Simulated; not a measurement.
**The 1T-HfS2 bilayer (AA) between two gates**

Aim: screening and gap of the neutral 1T-HfS2 bilayer (AA) between oppositely charged gates.

Calculated with an electronic-structure code; plane-wave DFT, PBE-D3(BJ), built-in PAW.

Report form: the programs' logs are mostly left out.

## (1) Starting point

The cell holds 6 atoms: 4 S and 2 Hf. Cell: a = 3.640 Å, b = 3.640 Å, c = 49.824 Å, α = 90.0°, β = 90.0°, γ = 120.0°. Regions: layer 1: 1T-HfS2, 3 atoms (2 S and 1 Hf); layer 2: 1T-HfS2, 3 atoms (2 S and 1 Hf). Vacuum lies along c.

Structure file:

```cif
data_structure
_symmetry_space_group_name_H-M 'P 1'
_symmetry_Int_Tables_number 1
_cell_length_a 3.6400
_cell_length_b 3.6400
_cell_length_c 49.8243
_cell_angle_alpha 90.000
_cell_angle_beta 90.000
_cell_angle_gamma 120.000
_cell_volume 571.71
loop_
_atom_site_label
_atom_site_type_symbol
_atom_site_fract_x
_atom_site_fract_y
_atom_site_fract_z
_atom_site_occupancy
S1 S 0.66667 0.33333 0.40542 1
Hf2 Hf 0.00000 0.00000 0.43766 1
S3 S 0.33333 0.66667 0.46989 1
S4 S 0.66667 0.33333 0.53011 1
Hf5 Hf 0.00000 0.00000 0.56234 1
S6 S 0.33333 0.66667 0.59458 1
```

## (2) Relaxing the slab

The starting cell is a guess, so the in-plane lattice and the atoms are relaxed first, with the slab cut off from its images along the normal.

input.yaml reads:

```yaml
crystal:
  lattice:
    - [3.64, 0.0, 0.0]
    - [-1.82, 3.1523324698, 0.0]
    - [0.0, 0.0, 49.824318383]
  atoms:
    - { symbol: S, position: [0.6666666667, 0.3333333333, 0.4054245127] }
    - { symbol: Hf, position: [0.0, 0.0, 0.437659366] }
    - { symbol: S, position: [0.3333333333, 0.6666666667, 0.4698942194] }
    - { symbol: S, position: [0.6666666667, 0.3333333333, 0.5301057806] }
    - { symbol: Hf, position: [0.0, 0.0, 0.562340634] }
    - { symbol: S, position: [0.3333333333, 0.6666666667, 0.5945754873] }
  periodic: [true, true, false]
kpoints:
  mp_grid: { grid: [12, 12, 1] }
hamiltonian:
  xc: pbe
  dispersion: d3bj
scf:
  occupations: { method: fermi_dirac, width: 0.05 }
  convergence: { dr2_threshold: 1.0e-09 }
relax:
  f_tol: 0.004
  max_steps: 90
  cell: {}
output:
  write_potential: true
  write_density: true
  volumetric_format: npy
```

The run is started by

```
$ dft run input.yaml --threads 4 --pin off --max-ram 6144MiB --backend cpu --events-out ev --progress --plain --runs-dir out
```

Elapsed: 60 s, on 4 threads of Arm Neoverse V2, shared host; peak memory 1.3 GiB; 3.9 min of CPU time.

Relaxation path:

| step | energy less that of the first step (eV) | largest force component (eV/Å) | volume (Å³) |
| --- | --- | --- | --- |
| 1 | 0.0000 | 1.7522 | 571.71 |
| 2 | -0.5314 | 0.5714 | 564.60 |
| 3 | -0.6016 | 0.0596 | 564.59 |
| 4 | -0.5944 | 0.0979 | 562.53 |
| 5 | -0.6055 | 0.0140 | 563.07 |
| 6 | -0.6058 | 0.0014 | 562.88 |
| 7* | -0.6055 | 0.0014 | 562.88 |

Relaxation steps marked * repeat the geometry before them on a plane-wave basis chosen anew for their cell, so energy and pressure can jump there. Relaxation step 4 was tried and not accepted.

Forces are held to the 12 operations that the run works with; a distortion that breaks them can't arise in this run.

| cell as run | before | after | change |
| --- | --- | --- | --- |
| a (Å) | 3.640 | 3.612 | -0.8 % |
| b (Å) | 3.640 | 3.612 | -0.8 % |

The atoms that moved most (Å, along periodic axes as changes of fractional coordinates times the final cell, across vacuum about the mean position):

| atom | dx | dy | dz | length |
| --- | --- | --- | --- | --- |
| S1 | 0.000 | 0.000 | 0.357 | 0.357 |
| S6 | 0.000 | 0.000 | -0.357 | 0.357 |
| Hf2 | 0.000 | 0.000 | 0.209 | 0.209 |
| Hf5 | 0.000 | 0.000 | -0.209 | 0.209 |
| S4 | 0.000 | 0.000 | -0.058 | 0.058 |
| S3 | 0.000 | 0.000 | 0.058 | 0.058 |

The relaxed structure:

```xyz
6
Lattice="3.6118 0.0000 0.0000 -1.8059 3.1279 0.0000 0.0000 0.0000 49.8243" Properties=species:S:1:pos:R:3
S     1.8059    1.0426   20.5575
Hf    0.0000    0.0000   22.0155
S     0.0000    2.0853   23.4705
S     1.8059    1.0426   26.3539
Hf    0.0000    0.0000   27.8088
S     0.0000    2.0853   29.2668
```

The lattice constant a goes from 3.640 to 3.612 Å.

## (3) Gated layer, displacement field 0

The slab is cut off from its images along the normal. Two sheets of opposite charge stand for the gates, so the stack stays neutral in a displacement field; barriers ahead of the sheets keep electrons from leaking to them. The uncharged case sets the zero.

The cell differs from the one that the last finished run ended in (c 49.824 → 48.109 Å).

input.yaml reads:

```yaml
crystal:
  lattice:
    - [3.6117830919, 0.0, 0.0]
    - [-1.805891546, 3.1278959106, 0.0]
    - [0.0, 0.0, 48.1093374792]
  atoms:
    - { symbol: S, position: [0.6666666667, 0.3333333333, 0.4094839179] }
    - { symbol: Hf, position: [0.0, 0.0, 0.4397904011] }
    - { symbol: S, position: [0.3333333333, 0.6666666667, 0.4700327492] }
    - { symbol: S, position: [0.6666666667, 0.3333333333, 0.5299672508] }
    - { symbol: Hf, position: [0.0, 0.0, 0.5602095989] }
    - { symbol: S, position: [0.3333333333, 0.6666666667, 0.5905160821] }
  periodic: [true, true, false]
  symmetry: { detect: true }
kpoints:
  mp_grid: { grid: [24, 24, 1] }
  band_path:
    path: [[0, 0, 0], [0.5, 0, 0], [0.33333333, 0.33333333, 0], [0, 0, 0]]
    npoints: 16
hamiltonian:
  xc: pbe
  dispersion: d3bj
scf:
  occupations: { method: fermi_dirac, width: 0.02585 }
  convergence: { dr2_threshold: 1.0e-10 }
output:
  forces: true
  eigenvalues: true
  dos: { projected: true, e_range: [-3, 3], de: 0.01 }
  write_potential: true
  write_density: true
  volumetric_format: npy
  elf: true
external_charges:
  - { charge: 0, barrier: 10, axis: 3, height: 31.409, sigma: 0.25 }
  - { charge: 0, barrier: 10, axis: 3, height: 16.7, sigma: 0.25 }
```

Elapsed: 73 s, on 4 threads; peak memory 1.7 GiB.

This step gave:

```
gap on the k-mesh                                                                   : 1.127 eV
gap along the path                                                                  : 1.127 eV
smallest direct gap along the path                                                  : 2.008 eV
gap, the smaller of path and mesh                                                   : 1.127 eV
potential beyond the upper barrier and gate, less the barrier, from the Fermi level : 5.714 eV
```

Running mean over a fixed 2.5 Å (it still follows the layers) of the planar mean; beyond a gate it holds the 10 eV model barrier. The electron's electrostatic potential energy less the Fermi level by z:

| z (Å) | electron's electrostatic potential energy less the Fermi level (eV) |
| --- | --- |
| 4 | 15.7 |
| 6 | 15.7 |
| 8 | 15.7 |
| 10 | 15.7 |
| 12 | 15.7 |
| 14 | 15.7 |
| 16 | 13.5 |
| 18 | 4.84 |
| 20 | -5.42 |
| 22 | -7.00 |
| 24 | 1.31 |
| 26 | -6.54 |
| 28 | -6.02 |
| 30 | 4.30 |
| 32 | 13.1 |
| 34 | 15.7 |
| 36 | 15.7 |
| 38 | 15.7 |
| 40 | 15.7 |
| 42 | 15.7 |
| 44 | 15.7 |

The density of states has structure finer than the step of the table below, so its rows give means over 0.2 eV, whole bins alone (the curve runs from -3 to 2.57 eV). Peaks (eV: height): -2.94: 19.9, -2.71: 14.7, -2.47: 7.25, -1.63: 8.42, -1.27: 7.26, -0.79: 8.76, 1.53: 5.99.

Density of states against energy, zero at the Fermi level of the run, which the smearing sets inside the gap; means over each step:

| energy (eV) | density of states (states/eV a cell) |
| --- | --- |
| -2.8 | 9.25 |
| -2.6 | 5.36 |
| -2.4 | 4.24 |
| -2.2 | 4.73 |
| -2.0 | 5.36 |
| -1.8 | 6.23 |
| -1.6 | 6.62 |
| -1.4 | 4.41 |
| -1.2 | 3.72 |
| -1.0 | 2.07 |
| -0.8 | 2.38 |
| -0.6 | 0.290 |
| -0.4 | 0 |
| -0.2 | 0 |
| 0.0 | 0 |
| 0.2 | 0 |
| 0.4 | 0 |
| 0.6 | 0.696 |
| 0.8 | 2.18 |
| 1.0 | 2.38 |
| 1.2 | 2.67 |
| 1.4 | 3.39 |
| 1.6 | 4.61 |
| 1.8 | 3.11 |
| 2.0 | 2.89 |
| 2.2 | 2.62 |
| 2.4 | 2.62 |

Projected DOS per atom over height of the atomic layer and energy from the Fermi level. Layers: S Hf S S Hf S from below.

Ten even steps from '0' (0.00 states/eV) to '9' (1.89 states/eV), each cell a mean:
```
050050
050050
050050
070070
080080
050050
040040
020020
000000
000000
000000
000000
000000
302203
202202
505505
717717
616616
615516
314413
736637
979979
```
Columns: height of the atomic layer (Å) from 19.7 to 28.4 (not evenly spaced); rows upwards: energy from the Fermi level (eV) from -2.98 to 2.57.

The electronic bands at the labelled points (eV, zero at the Fermi level of the run, which the smearing sets inside the gap):

| point | band 35 | band 36 | band 37 | band 38 | band 39 | band 40 | band 41 | band 42 |
| --- | --- | --- | --- | --- | --- | --- | --- | --- |
| Γ | -0.63 | -0.63 | -0.55 | -0.55 | 1.47 | 1.47 | 1.49 | 1.49 |
| halfway | -1.55 | -1.43 | -1.33 | -0.97 | 1.03 | 1.07 | 2.75 | 2.79 |
| M | -2.20 | -1.72 | -1.61 | -1.56 | 0.58 | 0.65 | 3.60 | 3.61 |
| halfway | -2.65 | -2.41 | -2.10 | -1.83 | 1.41 | 1.56 | 3.34 | 3.36 |
| K | -2.59 | -2.39 | -2.39 | -2.26 | 2.20 | 2.31 | 2.92 | 2.92 |
| halfway | -2.19 | -2.16 | -1.27 | -1.14 | 1.74 | 1.85 | 1.99 | 2.18 |
| Γ | -0.63 | -0.63 | -0.55 | -0.55 | 1.47 | 1.47 | 1.49 | 1.49 |

ELF in the ca plane at fractional y = 0.000, with atoms of Hf within 0.2 Å of it. It is the smooth field of the valence electrons, not physical close to the nuclei.

Ten even steps from '0' (0.00) to '9' (0.83), each cell a mean:
```
00000000000000000001017999610100000101799961
00000000000000000123323676323320002332377632
00000000000000001467863111368751015776311236
00000000000000013689986313689972027998631368
00000000000000014789997424799972037999732479
00000000000000013578985212589862026898521258
00000000000000001246642343246531013564234324
00000000000000000012115998511110001211599841
00000000000000000000017999710000000001799971
```
Columns run along c (16.0 Å, from fractional 0.26 to 0.59 of the cell), rows up along a (3.6 Å). Atoms in or near the plane, at fractional coordinates: Hf at (0.44, 0.00), Hf at (0.56, 0.00).

Electrostatic potential energy in the ca plane at fractional y = 0.000, with atoms of Hf within 0.2 Å of it. With pseudopotentials it is smooth inside the atoms' cores, unlike the true potential.

Ten even steps from '0' (-46 eV) to '9' (10 eV), each cell a mean:
```
99999999999988888877751000157778887765100025
99999999999988888877764111467778887776411246
99999999999988888877776555677778887776655567
99999999999988888777677777776777877767777777
99999999999988888777677777766777877767777776
99999999999988888877776666677778877777666667
99999999999988888877765434567778887776533456
99999999999988888877752000367778887775200036
99999999999988888877650000157778887764000015
```
Columns run along c (16.0 Å, from fractional 0.26 to 0.59 of the cell; values clipped at the 3rd and 97th percentile), rows up along a (3.6 Å). Atoms in or near the plane, at fractional coordinates: Hf at (0.44, 0.00), Hf at (0.56, 0.00).

Valence density in the ca plane at fractional y = 0.000, with atoms of Hf within 0.2 Å of it. It is the smooth field of the valence electrons, not physical close to the nuclei.

Ten steps, logarithmic in the rise over the least value, from '0' (0 e/Å³) to '9' (30 e/Å³), each cell a mean:
```
00000000000000000000015898510000000001589851
00000000000000000000012565210000000001356521
00000000000000000001111121111100000111112111
00000000000000000001111101111100000111110111
00000000000000000011111101111100001111110111
00000000000000000001111111111100000111111111
00000000000000000000111333111000000011133311
00000000000000000000014776410000000001477631
00000000000000000000015998510000000002599851
```
Columns run along c (16.0 Å, from fractional 0.26 to 0.59 of the cell), rows up along a (3.6 Å). Atoms in or near the plane, at fractional coordinates: Hf at (0.44, 0.00), Hf at (0.56, 0.00).

The gap, the smaller of path and mesh, is 1.127 eV.

## (4) Gated layer, displacement field 1.81 V/nm

Edit input.yaml of step 3 so:

```diff
@@ -28,3 +28,2 @@
   eigenvalues: true
-  dos: { projected: true, e_range: [-3, 3], de: 0.01 }
   write_potential: true
@@ -32,5 +31,6 @@
   volumetric_format: npy
-  elf: true
 external_charges:
   - { charge: 0, barrier: 10, axis: 3, height: 31.409, sigma: 0.25 }
+  - { charge: -0.011297, axis: 3, height: 32.909, sigma: 0.42 }
   - { charge: 0, barrier: 10, axis: 3, height: 16.7, sigma: 0.25 }
+  - { charge: 0.011297, axis: 3, height: 15.2, sigma: 0.42 }
```

Run time: 82 s. Hardware: 4 threads; peak memory 1.5 GiB; 5.4 min of CPU time.

Numbers from this step:

- gap on the k-mesh: 1.002 eV
- gap along the path: 1.002 eV
- smallest direct gap along the path: 1.874 eV
- gap, the smaller of path and mesh: 1.002 eV
- potential beyond the upper barrier and gate, less the barrier, from the Fermi level: 6.467 eV

Electronic bands along the path, in eV, zero at the Fermi level of the run, which the smearing sets inside the gap:

| point | band 35 | band 36 | band 37 | band 38 | band 39 | band 40 | band 41 | band 42 |
| --- | --- | --- | --- | --- | --- | --- | --- | --- |
| Γ | -0.69 | -0.69 | -0.49 | -0.49 | 1.39 | 1.39 | 1.58 | 1.58 |
| halfway | -1.60 | -1.38 | -1.35 | -0.95 | 0.96 | 1.15 | 2.68 | 2.87 |
| M | -2.21 | -1.76 | -1.60 | -1.52 | 0.52 | 0.72 | 3.51 | 3.61 |
| halfway | -2.68 | -2.38 | -2.13 | -1.80 | 1.36 | 1.60 | 3.26 | 3.30 |
| K | -2.60 | -2.38 | -2.33 | -2.24 | 2.14 | 2.36 | 2.88 | 2.90 |
| halfway | -2.27 | -2.08 | -1.32 | -1.09 | 1.69 | 1.88 | 1.98 | 2.21 |
| Γ | -0.69 | -0.69 | -0.49 | -0.49 | 1.39 | 1.39 | 1.58 | 1.58 |

Force by atom:

| atom | x (eV/Å) | y (eV/Å) | z (eV/Å) | size |
| --- | --- | --- | --- | --- |
| S1 | 0.0000 | 0.0000 | -0.0189 | 0.0189 |
| Hf2 | 0.0000 | 0.0000 | 0.0720 | 0.0720 |
| S3 | 0.0000 | 0.0000 | -0.0305 | 0.0305 |
| S4 | 0.0000 | 0.0000 | -0.0339 | 0.0339 |
| Hf5 | 0.0000 | 0.0000 | 0.0660 | 0.0660 |
| S6 | 0.0000 | 0.0000 | -0.0519 | 0.0519 |

The gap, the smaller of path and mesh, is 1.002 eV.

## (5) Gated layer, displacement field -1.81 V/nm

Edit input.yaml of step 4 so:

```diff
@@ -33,4 +33,4 @@
   - { charge: 0, barrier: 10, axis: 3, height: 31.409, sigma: 0.25 }
-  - { charge: -0.011297, axis: 3, height: 32.909, sigma: 0.42 }
+  - { charge: 0.011297, axis: 3, height: 32.909, sigma: 0.42 }
   - { charge: 0, barrier: 10, axis: 3, height: 16.7, sigma: 0.25 }
-  - { charge: 0.011297, axis: 3, height: 15.2, sigma: 0.42 }
+  - { charge: -0.011297, axis: 3, height: 15.2, sigma: 0.42 }
```

Elapsed: 78 s, on 4 threads; peak memory 1.5 GiB; 5.1 min of CPU time.

The gap, the smaller of path and mesh, is 1.002 eV.

## (6) Gated layer, displacement field 3.62 V/nm

Edit input.yaml of step 5 so:

```diff
@@ -33,4 +33,4 @@
   - { charge: 0, barrier: 10, axis: 3, height: 31.409, sigma: 0.25 }
-  - { charge: 0.011297, axis: 3, height: 32.909, sigma: 0.42 }
+  - { charge: -0.022595, axis: 3, height: 32.909, sigma: 0.42 }
   - { charge: 0, barrier: 10, axis: 3, height: 16.7, sigma: 0.25 }
-  - { charge: -0.011297, axis: 3, height: 15.2, sigma: 0.42 }
+  - { charge: 0.022595, axis: 3, height: 15.2, sigma: 0.42 }
```

It took 79 s on 4 threads; peak memory 1.5 GiB.

The gap, the smaller of path and mesh, is 0.822 eV.

## (7) Gated layer, displacement field -3.62 V/nm

Edit input.yaml of step 6 so:

```diff
@@ -28,2 +28,3 @@
   eigenvalues: true
+  dos: { projected: true, e_range: [-3, 3], de: 0.01 }
   write_potential: true
@@ -31,6 +32,7 @@
   volumetric_format: npy
+  elf: true
 external_charges:
   - { charge: 0, barrier: 10, axis: 3, height: 31.409, sigma: 0.25 }
-  - { charge: -0.022595, axis: 3, height: 32.909, sigma: 0.42 }
+  - { charge: 0.022595, axis: 3, height: 32.909, sigma: 0.42 }
   - { charge: 0, barrier: 10, axis: 3, height: 16.7, sigma: 0.25 }
-  - { charge: 0.022595, axis: 3, height: 15.2, sigma: 0.42 }
+  - { charge: -0.022595, axis: 3, height: 15.2, sigma: 0.42 }
```

It took 79 s on 4 threads; peak memory 1.7 GiB.

The gap, the smaller of path and mesh, is 0.822 eV.

(Continued in part 2 of 2.)

[Logs are printed without paths, hosts, clocks, repeated set-up lines and the standing remarks that a program may print on its own settings, such as how far it seeks lower states.]

[Hosts, paths, dates, database ids (printed as entryN), source tags and the programs' standing remarks are cut or masked in the printed files.]

[Maps of the electrostatic potential energy from the program leave out the sawtooth potential of an applied field or a dipole correction, so their vacuum need not be flat; planar profiles and work functions include it.]
